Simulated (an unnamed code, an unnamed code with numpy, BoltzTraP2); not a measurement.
```cif
data_ba2so
_symmetry_space_group_name_H-M 'R-3m:H'
_symmetry_Int_Tables_number 166
_cell_length_a 4.2166
_cell_length_b 4.2166
_cell_length_c 20.9640
_cell_angle_alpha 90.000
_cell_angle_beta 90.000
_cell_angle_gamma 120.000
_cell_volume 322.80
loop_
_atom_site_label
_atom_site_type_symbol
_atom_site_symmetry_multiplicity
_atom_site_Wyckoff_symbol
_atom_site_fract_x
_atom_site_fract_y
_atom_site_fract_z
_atom_site_occupancy
O1 O 3 a 0.00000 0.00000 0.00000 1
S1 S 3 b 0.66667 0.33333 0.83333 1
Ba1 Ba 6 c 0.33333 0.66667 0.92715 1
_calc_subject 'Ba2SO (invented, alpha-NaFeO2 type): polar coupling, polarons and model mobilities'
_calc_method 'DFT PBE, scalar-relativistic, plane waves, PAW'
_calc_program 'unnamed code and the unnamed code with numpy post-processing'
_calc_settings_of_one_run 'cutoff 420 eV, 9×9×9 k-mesh, fixed occupations'
_calc_cost '3 runs, 2.4 min in all on 2 threads of AMD EPYC 9R45, shared host (the runs of this entry)'
_calc_notes 'The structure was built from a prototype and need not be the compound’s stable phase. The continuum model cannot tell whether a carrier traps itself on a few atoms, as holes do in many halides and oxides. Two models stand side by side: the polaron model dresses the carrier and counts polar modes alone, while the relaxation-time model keeps the bare mass and adds acoustic and impurity scattering, so their mobilities need not agree. Hellwarth’s formula also reads low where kT is well under the phonon energy, by about 3kT/2ħω. These are closed-form models on parabolic, isotropic bands, good for trends. They leave out intervalley, optical deformation and piezoelectric scattering, so where polar coupling is weak the mobilities can be several times too high, for holes up to ten times. Semilocal functionals usually give gaps that are too small, and light masses that are too light along with them. Spin–orbit coupling is left out, which can shift and split bands of the heavier elements. The structure was built on a prototype and is not known to exist; its stability against other structures was not tested.'
_calc_electron_polaron 'α = 2.78, binding 108 meV, Hellwarth mobility (polar modes) 15.2 cm²/Vs at 300 K'
_calc_hole_polaron 'α = 4.66, binding 188 meV, Hellwarth mobility (polar modes) 2.3 cm²/Vs at 300 K'
_calc_electron_mobility_model_300_k_1e17_cm_minus3 '34.1 cm²/Vs'
_calc_electron_hydrogenic_level '2.75 meV, effective-mass donor or acceptor, conductivity mass and static constant'
_calc_electron_bohr_radius '53.5 Å'
_calc_hole_hydrogenic_level '6.45 meV, effective-mass donor or acceptor, conductivity mass and static constant'
_calc_hole_bohr_radius '22.8 Å'
_calc_wannier_exciton_binding '210, 1.93 meV, with eps_inf and with eps_static'
```

[Launcher and loader lines and one remark on files are left out of these logs.]

[Logs are printed without paths, hosts, clocks, repeated set-up lines and the standing remarks that a program may print on its own settings, such as how far it seeks lower states.]

[Hosts, paths, dates, database ids (printed as entryN), source tags and the programs' standing remarks are cut or masked in the printed files.]
